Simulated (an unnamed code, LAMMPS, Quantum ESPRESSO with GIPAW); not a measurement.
# 29Si and 11B NMR of a model of amorphous boron-doped silica

Which local units give which NMR lines? A small periodic model is made and every site computed. The system is an amorphous boron-doped silica of 38 atoms, Si11B2O25.

### Step 1. Melt and quench

A disordered network takes many picoseconds of dynamics to form, which is cheap only with a classical potential.

11 SiO2 and 1 B2O3 are placed at random in a cube, melted at 3000 K and cooled at 10 K/ps under a pair potential with partial charges, then annealed from 600 K and put through a short minimisation. The parameters are a working set for making starting structures, not a validated force field for this composition.

Contents of glass.data:

```
glass

38 atoms
3 atom types

0 8.2938 xlo xhi
0 8.2938 ylo yhi
0 8.2938 zlo zhi

Masses

1 28.085 # Si
2 10.810 # B
3 15.999 # O

Atoms # charge

1 1 1.8900 3.3697 6.3747 8.0507
2 1 1.8900 1.6429 8.2472 2.7379
3 1 1.8900 5.9960 2.6741 6.3732
4 1 1.8900 6.1077 0.2644 1.0186
5 1 1.8900 2.1138 2.7276 6.2940
6 1 1.8900 7.8635 2.4379 1.3606
7 1 1.8900 1.4549 1.5533 4.4063
8 1 1.8900 1.2817 3.2027 3.0863
9 1 1.8900 3.0238 7.3255 1.5269
10 1 1.8900 4.6365 4.9005 7.7686
11 1 1.8900 5.7602 1.3798 2.7287
12 2 1.4175 1.6277 3.7709 7.8324
13 2 1.4175 6.8479 7.6402 2.9177
14 3 -0.9450 6.7199 4.5834 4.7039
15 3 -0.9450 3.6970 1.6418 5.5020
16 3 -0.9450 3.3995 1.5239 0.5418
17 3 -0.9450 0.5019 1.2390 6.2666
18 3 -0.9450 6.9280 7.4204 7.9730
19 3 -0.9450 1.1892 1.5198 1.8026
20 3 -0.9450 1.6832 7.1743 6.0404
21 3 -0.9450 7.4218 4.9420 1.5249
22 3 -0.9450 8.0919 5.2724 7.8440
23 3 -0.9450 4.5059 3.4703 3.2796
24 3 -0.9450 7.5626 1.9800 3.1903
[... 11 lines left out ...]
36 3 -0.9450 5.4660 7.0551 4.9203
37 3 -0.9450 3.5593 7.1590 4.5800
38 3 -0.9450 1.0918 5.3938 5.4215
```

Contents of in.glass:

```
units metal
atom_style charge
boundary p p p
read_data glass.data
pair_style hybrid/overlay coul/dsf 0.25 8.0 buck 7.0 pedone 4.0
pair_coeff * * coul/dsf
pair_coeff 1 1 pedone 0.0 1.0 1.0 20.0 # short-range wall
pair_coeff 1 2 buck 337.7 0.29 0.0 # Si-B
pair_coeff 1 2 pedone 0.0 1.0 1.0 20.0 # short-range wall
pair_coeff 1 3 buck 50306.1 0.161 46.2978 # Si-O
pair_coeff 1 3 pedone 0.0 1.0 1.0 0.3 # short-range wall
pair_coeff 2 2 buck 484.4 0.35 0.0 # B-B
pair_coeff 2 2 pedone 0.0 1.0 1.0 20.0 # short-range wall
pair_coeff 2 3 buck 206941.81 0.124 35.0018 # B-O
pair_coeff 2 3 pedone 0.0 1.0 1.0 0.3 # short-range wall
pair_coeff 3 3 buck 9022.79 0.265 85.0921 # O-O
pair_coeff 3 3 pedone 0.0 1.0 1.0 30.0 # short-range wall
neigh_modify every 1 delay 0 check yes one 4000
minimize 1e-6 1e-6 300 3000
reset_timestep 0
timestep 0.001
velocity all create 3000 5481 mom yes rot yes
thermo_style custom step temp pe press vol density
thermo 5000
fix 1 all nvt temp 3000 3000 0.1
run 20000
unfix 1
timestep 0.002
thermo 11250
dump 1 all custom 27000 quench.dump id type xs ys zs
dump_modify 1 sort id
fix 2 all nvt temp 3000 300 0.1
run 135000
unfix 2
undump 1
thermo 2500
fix 3 all nvt temp 600 300 0.1
run 15000
unfix 3

minimize 1e-10 1e-8 2000 20000
write_dump all custom final.dump id type xs ys zs modify sort id
```

Command:

```
$ lmp -in in.glass -log none -nocite
```

Numbers of over 12 decimals in the logs are rounded to 6 here.

The log of the run:

```text
LAMMPS
  orthogonal box = (0 0 0) to (8.2938 8.2938 8.2938)
  38 atoms
   Step          Temp          E_pair         E_mol          TotEng         Press
         0   0             -139.54519      0             -139.54519      324521.37
       173   0             -449.61974      0             -449.61974     -37819.596
173 steps with 38 atoms
Minimization stats:
  Stopping criterion = linesearch alpha is zero
  Energy initial, next-to-last, final =
     -139.545189119333   -449.61974392455   -449.61974392455
   Step          Temp          PotEng         Press          Volume        Density
         0   3000          -449.61974     -10957.12       570.5066       2.1263093
      5000   3259.5778     -439.71137     -27443.127      570.5066       2.1263093
     10000   2773.5728     -442.62873      14563.037      570.5066       2.1263093
     15000   3309.8767     -442.9194       27488.173      570.5066       2.1263093
     20000   2797.7066     -441.92863      23606.131      570.5066       2.1263093
20000 steps with 38 atoms
   Step          Temp          PotEng         Press          Volume        Density
     20000   2797.7066     -441.92863      23606.131      570.5066       2.1263093
     22500   2157.6496     -437.40022      17184.634      570.5066       2.1263093
     33750   2757.9122     -443.88035      16506.551      570.5066       2.1263093
     45000   2602.3002     -442.99736      35021.163      570.5066       2.1263093
     56250   2117.3865     -443.26591     -45129.26       570.5066       2.1263093
     67500   1619.9801     -447.22559      14216.479      570.5066       2.1263093
     78750   1581.0511     -448.77318      13252.281      570.5066       2.1263093
     90000   1612.7722     -450.81376     -28583.921      570.5066       2.1263093
    101250   1581.2487     -450.31853     -3004.5861      570.5066       2.1263093
    112500   1337.3656     -452.25039     -16524.647      570.5066       2.1263093
    123750   982.31494     -454.13882     -19163.489      570.5066       2.1263093
    135000   604.14085     -453.36845     -38545.844      570.5066       2.1263093
    146250   425.50795     -455.38723     -40349.53       570.5066       2.1263093
    155000   293.69689     -456.17444     -23919.299      570.5066       2.1263093
135000 steps with 38 atoms
   Step          Temp          PotEng         Press          Volume        Density
    155000   293.69689     -456.17444     -23919.299      570.5066       2.1263093
    157500   536.09237     -453.32965     -22611.546      570.5066       2.1263093
    160000   550.06928     -454.08565     -4971.3081      570.5066       2.1263093
    162500   506.60108     -454.82207     -47072.026      570.5066       2.1263093
    165000   376.31582     -454.90843     -24738.392      570.5066       2.1263093
    167500   356.84303     -455.27032     -25921.726      570.5066       2.1263093
    170000   334.37973     -455.98398     -34141.994      570.5066       2.1263093
15000 steps with 38 atoms
   Step          Temp          PotEng         Press          Volume        Density
    170000   334.37973     -455.98398     -34141.994      570.5066       2.1263093
    170029   334.37973     -457.27439     -28905.733      570.5066       2.1263093
29 steps with 38 atoms
Minimization stats:
  Stopping criterion = linesearch alpha is zero
  Energy initial, next-to-last, final =
     -455.983979386905  -457.274392378613  -457.274392378613
```

### Step 2. DFT relaxation

NMR parameters follow bond lengths and angles closely, so the start is relaxed by DFT first. Cell and atoms are free.

This step: DFT, PBE, plane waves, PAW, scalar-relativistic, relaxation; PAW set soft_1 (unnamed code).

Contents of input.yaml:

```yaml
crystal:
  lattice:
    - [8.2938, 0.0, 0.0]
    - [0.0, 8.2938, 0.0]
    - [0.0, 0.0, 8.2938]
  atoms:
    - { symbol: Si, position: [0.017778, 0.035387, 0.635533] }
    - { symbol: Si, position: [0.935328, 0.026561, 0.257002] }
    - { symbol: Si, position: [0.800675, 0.479113, 0.768929] }
    - { symbol: Si, position: [0.489972, 0.651, 0.874254] }
    - { symbol: Si, position: [0.284158, 0.459911, 0.097295] }
    - { symbol: Si, position: [0.207363, 0.350852, 0.736647] }
    - { symbol: Si, position: [0.775271, 0.462384, 0.405287] }
    - { symbol: Si, position: [0.189686, 0.682468, 0.627429] }
    - { symbol: Si, position: [0.719375, 0.84929, 0.712177] }
    - { symbol: Si, position: [0.057386, 0.673846, 0.288584] }
    - { symbol: Si, position: [0.443197, 0.328633, 0.420789] }
    - { symbol: B, position: [0.882099, 0.312727, 0.087349] }
    - { symbol: B, position: [0.627271, 0.010316, 0.417278] }
    - { symbol: O, position: [0.809107, 0.371613, 0.22925] }
    - { symbol: O, position: [0.890046, 0.620807, 0.380158] }
    - { symbol: O, position: [0.57925, 0.472546, 0.415698] }
    - { symbol: O, position: [0.814364, 0.39034, 0.589315] }
    - { symbol: O, position: [0.606356, 0.498917, 0.822301] }
    - { symbol: O, position: [0.268693, 0.36758, 0.92328] }
    - { symbol: O, position: [0.84504, 0.999265, 0.722891] }
    - { symbol: O, position: [0.336807, 0.345698, 0.585894] }
    - { symbol: O, position: [0.871047, 0.388788, 0.936325] }
    - { symbol: O, position: [0.107102, 0.185024, 0.719803] }
    - { symbol: O, position: [0.53551, 0.151674, 0.425846] }
    - { symbol: O, position: [0.741725, 0.996827, 0.293928] }
    - { symbol: O, position: [0.957291, 0.163313, 0.11558] }
    - { symbol: O, position: [0.19532, 0.663356, 0.430632] }
    - { symbol: O, position: [0.343038, 0.35191, 0.251227] }
    - { symbol: O, position: [0.995991, 0.075836, 0.441468] }
    - { symbol: O, position: [0.356584, 0.673693, 0.731288] }
    - { symbol: O, position: [0.627349, 0.895142, 0.541082] }
    - { symbol: O, position: [0.112897, 0.543762, 0.151582] }
    - { symbol: O, position: [0.594995, 0.818117, 0.862073] }
    - { symbol: O, position: [0.407659, 0.607815, 0.04729] }
    - { symbol: O, position: [0.103357, 0.516749, 0.698746] }
    - { symbol: O, position: [0.819591, 0.676532, 0.719856] }
    - { symbol: O, position: [0.027052, 0.85565, 0.220976] }
    - { symbol: O, position: [0.112866, 0.862468, 0.649492] }
  symmetry: { detect: false }
kpoints:
  mp_grid: { grid: [2, 2, 2] }
scf:
  occupations: { method: fermi_dirac, width: 0.05 }
hamiltonian:
  xc: pbe
  pseudopotentials: { kind: paw, paw: { folder: soft_1 } }
output:
  forces: true
  stress: true
relax:
  f_tol: 0.04
  max_steps: 100
  escape_saddle: false
  cell: { stress_tol: 0.4, fix: [] }
```

Command:

```
$ dft run input.yaml --threads 5 --pin off --max-ram 12800MiB --backend cpu --events-out ev --progress --plain --runs-dir out
```

The log of the run:

```text
Engine: dft, x86_64-unknown-linux-gnu
Pseudopotentials: kind: paw
Pseudopotential: Si, paw, valence charge 4, recommended cutoff 420 eV (normal), soft_1/Si.paw
Pseudopotential: B, paw, valence charge 3, recommended cutoff 420 eV (normal), soft_1/B.paw
Pseudopotential: O, paw, valence charge 6, recommended cutoff 420 eV (normal), soft_1/O.paw
Functional definition: PBE
  parameter kappa = 0.804
  parameter beta = 0.066725
  exchange = pbe_x(kappa = kappa, mu = beta*pi^2/3)
  correlation = pbe_c(beta = beta)
Crystal: 38 atoms, lattice volume = 570.507 Å³
Basis set: ecut = 420 eV, 11075 PW (Γ), exchange–correlation on 120×120×120 points (8 copies of the dense FFT grid, shifted against one another)
Bands: 138, of which v1, the nominal top of the filled ones, is band 100 counted from 1 (99 counted from 0)
Symmetry: 1 space group operations
k-points: 8
Non-local potential: Si, projectors of the file, l = 0: 2, l = 1: 2, l = 2: 1
Non-local potential: B, projectors of the file, l = 0: 2, l = 1: 2, l = 2: 1
Non-local potential: O, projectors of the file, l = 0: 2, l = 1: 2, l = 2: 1
PAW form: soft (Blöchl's): semilocal exchange-correlation on the pseudo side does not see the compensation charge
PAW one-centre angular grid: Si, 110 points (default); XC on 64 Gauss nodes
PAW one-centre angular grid: B, 110 points (default); XC on 64 Gauss nodes
PAW one-centre angular grid: O, 110 points (default); XC on 64 Gauss nodes
Initial density: superposition of atomic densities (chi_scale 0.1, normalization cell, long waves kept (reshape's long-wave potential 0.05 eV rms))
Initial wavefunctions: pseudopotential atomic-orbital guess
Functional: x = pbe(κ = 0.804, μ = 0.219515), c = pbe(β = 0.066725)
SCF iter   1: F=—  HF=-21548.624011 eV  |F-HF|=—  |Δ(HF+E_count)|=         —  Δρ=1.18e-1  dr2=7.31e1  ethr=3.10e-3  ⟨swp⟩=6.0  Hψ=4943  notcnv=0  defer=100
preconditioner: auto → Resta (q_TF=auto, 2.291 Å⁻¹)  ε∞=2.6  [insulator: Δε(μ)=6.442 eV  Ē_g=17.366 eV  σ=0.050 eV  W_gap=1.00  n_scr=122 (ndim 8)  ℏωp=22.0 eV  f_vac=0.188  D(μ)=0.00/eV (n_scr^D=0)  ε∞_Penn≈2.6]
SCF iter   2: F=—  HF=-21528.787128 eV  |F-HF|=—  |Δ(HF+E_count)|=    1.98e1  Δρ=4.12e-2  dr2=4.18e0  ethr=3.10e-3  ⟨swp⟩=3.1  Hψ=2723  notcnv=0  defer=258
SCF iter   3: F=—  HF=-21528.342867 eV  |F-HF|=—  |Δ(HF+E_count)|=   4.44e-1  Δρ=1.96e-2  dr2=1.32e0  ethr=2.09e-3  ⟨swp⟩=2.0  Hψ=1265  notcnv=0  defer=258
SCF iter   4: F=—  HF=-21528.338901 eV  |F-HF|=—  |Δ(HF+E_count)|=   3.97e-3  Δρ=2.91e-3  dr2=4.13e-2  ethr=6.62e-4  ⟨swp⟩=3.8  Hψ=1650  notcnv=0  defer=258
SCF iter   5: F=—  HF=-21528.342844 eV  |F-HF|=—  |Δ(HF+E_count)|=   3.94e-3  Δρ=1.42e-3  dr2=1.01e-2  ethr=2.06e-5  ⟨swp⟩=2.0  Hψ=1731  notcnv=0  defer=258
SCF iter   6: F=—  HF=-21528.344822 eV  |F-HF|=—  |Δ(HF+E_count)|=   1.98e-3  Δρ=4.10e-4  dr2=1.57e-3  ethr=5.03e-6  ⟨swp⟩=2.0  Hψ=1563  notcnv=0  defer=258
SCF iter   7: F=—  HF=-21528.345056 eV  |F-HF|=—  |Δ(HF+E_count)|=   2.34e-4  Δρ=1.75e-4  dr2=2.13e-4  ethr=7.86e-7  ⟨swp⟩=2.0  Hψ=1463  notcnv=0  defer=258
SCF iter   8: F=—  HF=-21528.344993 eV  |F-HF|=—  |Δ(HF+E_count)|=   6.34e-5  Δρ=9.04e-5  dr2=4.10e-5  ethr=1.06e-7  ⟨swp⟩=2.0  Hψ=1568  notcnv=0  defer=258
SCF iter   9: F=—  HF=-21528.344566 eV  |F-HF|=—  |Δ(HF+E_count)|=   4.27e-4  Δρ=1.86e-5  dr2=1.98e-6  ethr=2.05e-8  ⟨swp⟩=2.0  Hψ=1727  notcnv=0  defer=258
SCF iter  10: F=—  HF=-21528.344564 eV  |F-HF|=—  |Δ(HF+E_count)|=   1.63e-6  Δρ=9.07e-6  dr2=4.26e-7  ethr=9.88e-10  ⟨swp⟩=2.0  Hψ=1632  notcnv=0  defer=258
SCF iter  11: F=—  HF=-21528.344564 eV  |F-HF|=—  |Δ(HF+E_count)|=   2.16e-7  Δρ=5.08e-6  dr2=1.24e-7  ethr=5.00e-11  ⟨swp⟩=5.0  Hψ=4100  notcnv=0
SCF iter  12: F=-21528.344564 eV  HF=-21528.344564 eV  |F-HF|=3.93e-9  |Δ(HF+E_count)|=   5.53e-8  Δρ=1.08e-6  dr2=9.76e-9  ethr=5.00e-11  ⟨swp⟩=4.0  Hψ=3336  notcnv=0
[...]
SCF converged after 4 iterations
Free energy (F): -21531.163245 eV
Harris-Foulkes:  -21531.163245 eV  (|F-HF|=8.88e-10)
Internal energy: -21531.163245 eV  (E = F + TS)
E sigma→0 (E₀):  -21531.163245 eV
Fermi energy:    3.929187 eV
--- Per-component energies (eV) ---
  E_band       = -1170.016523
  E_kinetic    = 4870.596797
  E_local      = -15757.699389  (includes V_loc(G=0)·N_el)
  E_nonlocal   = 1563.876772
  E_hartree    = 6095.476072
  E_xc         = -2485.186687
  E_vxc        = -2898.274354  (∫ρ·V_xc dr)
  E_paw        = -9877.775673  (= ΣΔE_a)
  E_vpaw       = -1139.487071  (= ΣTr[D̂ρ^β])
  E_aug_tail   = 0.020593  (compensation charges beyond the density's cutoff)
  E_ewald      = -5940.471729
  E_smearing   = -0.000000  (= −TS)
  E_closure    = -0.000000  (closes the sum)
  Σ components = -21531.163245   (vs F -21531.163245, Δ=0.00e0)
--- Forces (eV/Å), atoms counted from 1 ---
  atom   1  Si     0.01012533     0.00375160     0.00288434
  atom   2  Si    -0.00029646     0.00186694     0.00146498
  atom   3  Si    -0.00376685    -0.00210372    -0.00452585
  atom   4  Si     0.00016059     0.00089523    -0.00520157
  atom   5  Si     0.00181542     0.00222473     0.00513813
  atom   6  Si    -0.00621119    -0.00467392    -0.00076451
  atom   7  Si     0.00000110     0.00014537     0.00277377
  atom   8  Si     0.00493690     0.00727643    -0.00268849
  atom   9  Si     0.00173355    -0.00349705     0.00017970
  atom  10  Si     0.00132385     0.00237571     0.00214049
  atom  11  Si    -0.00256788     0.00158768     0.00425146
  atom  12  B     -0.00162502    -0.00863131     0.00467247
  atom  13  B      0.00331248     0.00517419    -0.00057616
  atom  14  O      0.00061018     0.00406080     0.00117993
[...]
atom  34  O      0.00118300     0.00133447    -0.00228077
  atom  35  O     -0.00221176    -0.00330146     0.00167363
  atom  36  O      0.00092147     0.00283633     0.00298512
  atom  37  O      0.00174610    -0.00332999    -0.00054332
  atom  38  O     -0.00277097     0.00082829    -0.00339153
  max |Σ_I F_I| component: 3.70e-5 eV/Å
--- Stress (GPa, compression-positive) ---
        0.027443       0.007390       0.007028
        0.007393      -0.006908       0.011871
        0.007017       0.011877      -0.017158
  P = ⅓ Tr σ = 0.0011 GPa (0.011 kbar)
--- Relaxed structure (11 steps of the walk, 11 accepted, 2 SCFs on fresh bases) ---
  F+E_penalty+E_count = -21531.16324498 eV   max|allowed force component| = 1.012e-2 eV/Å   (the final SCF, on the basis selected at the relaxed cell)
  cell:  # Å, volume = 546.3509 Å³
    - [8.804003, 0.051426, 0.103931]
    - [0.051426, 8.134652, 0.276278]
    - [0.103931, 0.276278, 7.639586]
  atoms:
    - { symbol: Si, position: [0.017819, 0.022995, 0.653558] }
    - { symbol: Si, position: [0.928474, 0.014630, 0.246519] }
    - { symbol: Si, position: [0.773811, 0.491585, 0.784279] }
    - { symbol: Si, position: [0.480863, 0.664172, 0.854495] }
    - { symbol: Si, position: [0.273954, 0.462658, 0.095140] }
    - { symbol: Si, position: [0.215251, 0.336682, 0.736606] }
    - { symbol: Si, position: [0.771808, 0.459885, 0.407987] }
    - { symbol: Si, position: [0.197221, 0.694733, 0.626433] }
    - { symbol: Si, position: [0.730176, 0.857533, 0.729772] }
    - { symbol: Si, position: [0.041512, 0.675754, 0.274485] }
    - { symbol: Si, position: [0.460419, 0.325927, 0.421791] }
    - { symbol: B, position: [0.883304, 0.305598, 0.099334] }
    - { symbol: B, position: [0.645902, 0.020134, 0.403416] }
    - { symbol: O, position: [0.819915, 0.336164, 0.259934] }
    - { symbol: O, position: [0.875601, 0.623088, 0.363166] }
    - { symbol: O, position: [0.585846, 0.475776, 0.404517] }
    - { symbol: O, position: [0.807340, 0.388888, 0.609684] }
    - { symbol: O, position: [0.591165, 0.502735, 0.829560] }
    - { symbol: O, position: [0.266173, 0.334909, 0.940681] }
    - { symbol: O, position: [0.852654, 1.001643, 0.759422] }
    - { symbol: O, position: [0.364530, 0.322736, 0.607186] }
    - { symbol: O, position: [0.859610, 0.402699, 0.949599] }
    - { symbol: O, position: [0.103085, 0.184620, 0.711200] }
    - { symbol: O, position: [0.542800, 0.147653, 0.405107] }
    - { symbol: O, position: [0.742755, 1.002976, 0.261389] }
    - { symbol: O, position: [0.969011, 0.163409, 0.096767] }
    - { symbol: O, position: [0.174824, 0.703290, 0.414718] }
[...]
- { symbol: O, position: [0.376871, 0.623758, 0.031096] }
    - { symbol: O, position: [0.127627, 0.515193, 0.698178] }
    - { symbol: O, position: [0.826290, 0.682632, 0.736619] }
    - { symbol: O, position: [0.00817837, 0.852230, 0.167928] }
    - { symbol: O, position: [0.117951, 0.856725, 0.704079] }
```

Elapsed: 1.9 min, on 5 threads; peak memory 2.2 GiB.

Step by step:

| step | energy less that of the first step (eV) | largest force component (eV/Å) | pressure (GPa) | volume (Å³) |
| --- | --- | --- | --- | --- |
| 1 | 0.0000 | 2.0057 | -3.93 | 570.51 |
| 2 | -1.5047 | 1.6228 | -2.09 | 564.61 |
| 3 | -2.4194 | 0.5545 | 0.51 | 549.92 |
| 4 | -2.6248 | 0.2732 | 0.36 | 548.70 |
| 5 | -2.7581 | 0.1697 | 0.03 | 546.83 |
| 6 | -2.7703 | 0.1130 | 0.07 | 545.90 |
| 7 | -2.7745 | 0.0643 | 0.00 | 546.16 |
| 8 | -2.7759 | 0.0557 | -0.03 | 546.10 |
| 9 | -2.7766 | 0.0356 | 0.01 | 545.98 |
| 10* | -2.8123 | 0.0361 | 0.08 | 545.98 |
| 11 | -2.8137 | 0.0476 | -0.16 | 547.02 |
| 12 | -2.8173 | 0.0102 | 0.00 | 546.35 |
| 13* | -2.8187 | 0.0101 | 0.00 | 546.35 |

Relaxation steps marked * repeat the geometry before them on a plane-wave basis chosen anew for their cell, so energy and pressure can jump there.

```
     cell as run  before  after  change
           a (Å)   8.294  8.805  +6.2 %
           b (Å)   8.294  8.140  -1.9 %
           c (Å)   8.294  7.645  -7.8 %
           α (°)   90.00  85.98  -4.5 %
           β (°)   90.00  88.53  -1.6 %
           γ (°)   90.00  89.28  -0.8 %
volume (Å³/atom)   15.01  14.38  -4.2 %
```

The atoms that moved most (Å, as changes of fractional coordinates times the final cell):

| atom | dx | dy | dz | length |
| --- | --- | --- | --- | --- |
| O37 | -0.172 | -0.043 | -0.408 | 0.445 |
| O30 | 0.158 | 0.167 | -0.368 | 0.434 |
| O38 | 0.050 | -0.031 | 0.416 | 0.420 |
| O27 | -0.180 | 0.319 | -0.113 | 0.384 |
| O14 | 0.097 | -0.279 | 0.226 | 0.372 |
| O21 | 0.245 | -0.179 | 0.159 | 0.343 |
| O34 | -0.272 | 0.124 | -0.123 | 0.323 |
| O20 | 0.071 | 0.030 | 0.281 | 0.291 |

Final coordinates:

```cif
data_structure
_symmetry_space_group_name_H-M 'P 1'
_symmetry_Int_Tables_number 1
_cell_length_a 8.8048
_cell_length_b 8.1395
_cell_length_c 7.6453
_cell_angle_alpha 85.979
_cell_angle_beta 88.533
_cell_angle_gamma 89.281
_cell_volume 546.35
loop_
_atom_site_label
_atom_site_type_symbol
_atom_site_fract_x
_atom_site_fract_y
_atom_site_fract_z
_atom_site_occupancy
Si1 Si 0.01782 0.02300 0.65356 1
Si2 Si 0.92847 0.01463 0.24652 1
Si3 Si 0.77381 0.49159 0.78428 1
Si4 Si 0.48086 0.66417 0.85450 1
Si5 Si 0.27395 0.46266 0.09514 1
Si6 Si 0.21525 0.33668 0.73661 1
Si7 Si 0.77181 0.45988 0.40799 1
Si8 Si 0.19722 0.69473 0.62643 1
Si9 Si 0.73018 0.85753 0.72977 1
Si10 Si 0.04151 0.67575 0.27449 1
Si11 Si 0.46042 0.32593 0.42179 1
B12 B 0.88330 0.30560 0.09933 1
B13 B 0.64590 0.02013 0.40342 1
O14 O 0.81991 0.33616 0.25993 1
O15 O 0.87560 0.62309 0.36317 1
O16 O 0.58585 0.47578 0.40452 1
O17 O 0.80734 0.38889 0.60968 1
O18 O 0.59116 0.50274 0.82956 1
O19 O 0.26617 0.33491 0.94068 1
O20 O 0.85265 0.00164 0.75942 1
O21 O 0.36453 0.32274 0.60719 1
O22 O 0.85961 0.40270 0.94960 1
O23 O 0.10309 0.18462 0.71120 1
O24 O 0.54280 0.14765 0.40511 1
O25 O 0.74275 0.00298 0.26139 1
O26 O 0.96901 0.16341 0.09677 1
O27 O 0.17482 0.70329 0.41472 1
O28 O 0.34189 0.35922 0.26414 1
O29 O 0.99387 0.04175 0.44124 1
O30 O 0.37502 0.69571 0.68211 1
O31 O 0.65184 0.90420 0.54230 1
O32 O 0.10486 0.53537 0.14743 1
O33 O 0.58837 0.82624 0.87266 1
O34 O 0.37687 0.62376 0.03110 1
O35 O 0.12763 0.51519 0.69818 1
O36 O 0.82629 0.68263 0.73662 1
O37 O 0.00818 0.85223 0.16793 1
O38 O 0.11795 0.85672 0.70408 1
```

[end of part 1 of 3]

[Banner, clock, file and message-heading lines were taken out of the pw.x and gipaw.x logs.]

[Logs are printed without paths, hosts, clocks, repeated set-up lines and the standing remarks that a program may print on its own settings, such as how far it seeks lower states.]

[Hosts, paths, dates, database ids (printed as entryN), source tags and the programs' standing remarks are cut or masked in the printed files.]

[Where a shifted k mesh is named, it is that of the shielding runs; field gradients and relaxations by the unnamed code can have run on the unshifted mesh.]

[This study's Quantum ESPRESSO runs used a patched development version (8.0dev).]
